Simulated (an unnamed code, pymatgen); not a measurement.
# Indexing a powder pattern

The list is the powder pattern of one crystalline phase, taken with Fe Kα (mean) X-rays, λ = 1.93735 Å. It contains Ge and Cu. Its calculated density is 7.95 g/cm³.

Simulated with pymatgen: kinematic powder X-ray diffraction, neutral independent atoms without anomalous dispersion, Lorentz-polarisation factor of an unpolarised beam without monochromator; no thermal factor. Listed are all lines between 0° and 90°.

2θ in degrees (relative intensity): 29.668 (0.2), 41.368 (0.2), 51.728 (100), 59.936 (32), 61.598 (15), 68.292 (0.1), 76.931 (0.1), 89.889 (11)

Find the lattice, the cell and the symmetry.

The lines index on tetragonal axes, where 1/d² = (h² + k²)/a² + l²/c². Least squares over the listed lines gives 1/a² = 0.132958 and 1/c² = 0.069852 Å⁻².

| 2θ (°) | 1/d² obs | hkl | 1/d² calc |
| --- | --- | --- | --- |
| 29.668 | 0.06985 | 001 | 0.06985 |
| 41.368 | 0.13296 | 100 | 0.13296 |
| 51.728 | 0.20281 | 101 | 0.20281 |
| 59.936 | 0.26592 | 110 | 0.26592 |
| 61.598 | 0.27940 | 002 | 0.27941 |
| 68.292 | 0.33577 | 111 | 0.33577 |
| 76.931 | 0.41237 | 102 | 0.41236 |
| 89.889 | 0.53183 | 200 | 0.53183 |

Cell: a = 2.7425 Å, c = 3.7837 Å; volume 28.5 Å³.

In the true structure no condition holds for general hkl: the lattice is primitive. The space group sets no further condition on zones or rows. Absences alone leave P4, P-4, P4/m, P422, P4mm, P-42m, P-4m2 and P4/mmm; intensities must choose among them.

The cell's mass is ρV/1.6605 = 136 u, which 1 × CuGe (136.19 u each) matches.

Structure used (CuGe, P4/mmm (no. 123)):

| site | atom | x | y | z |
| --- | --- | --- | --- | --- |
| 1d | Ge | 1/2 | 1/2 | 1/2 |
| 1a | Cu | 0 | 0 | 0 |

A made-up structure: cell and coordinates come from a PBEsol relaxation of a made-up starting structure.

What the underlying runs cost (CuGe), all on 4 threads of Arm Neoverse V1, shared host:

| program | run | level | atoms | k-mesh | cutoff | wall time |
| --- | --- | --- | --- | --- | --- | --- |
| pymatgen | X-ray powder pattern | – | – | – | – | 1.4 s |
| unnamed code | cell relaxation | PBEsol, spin-polarised | 2 | 9×9×7 | 420 eV | 9.2 s |

[A formula made up here can match a known compound.]
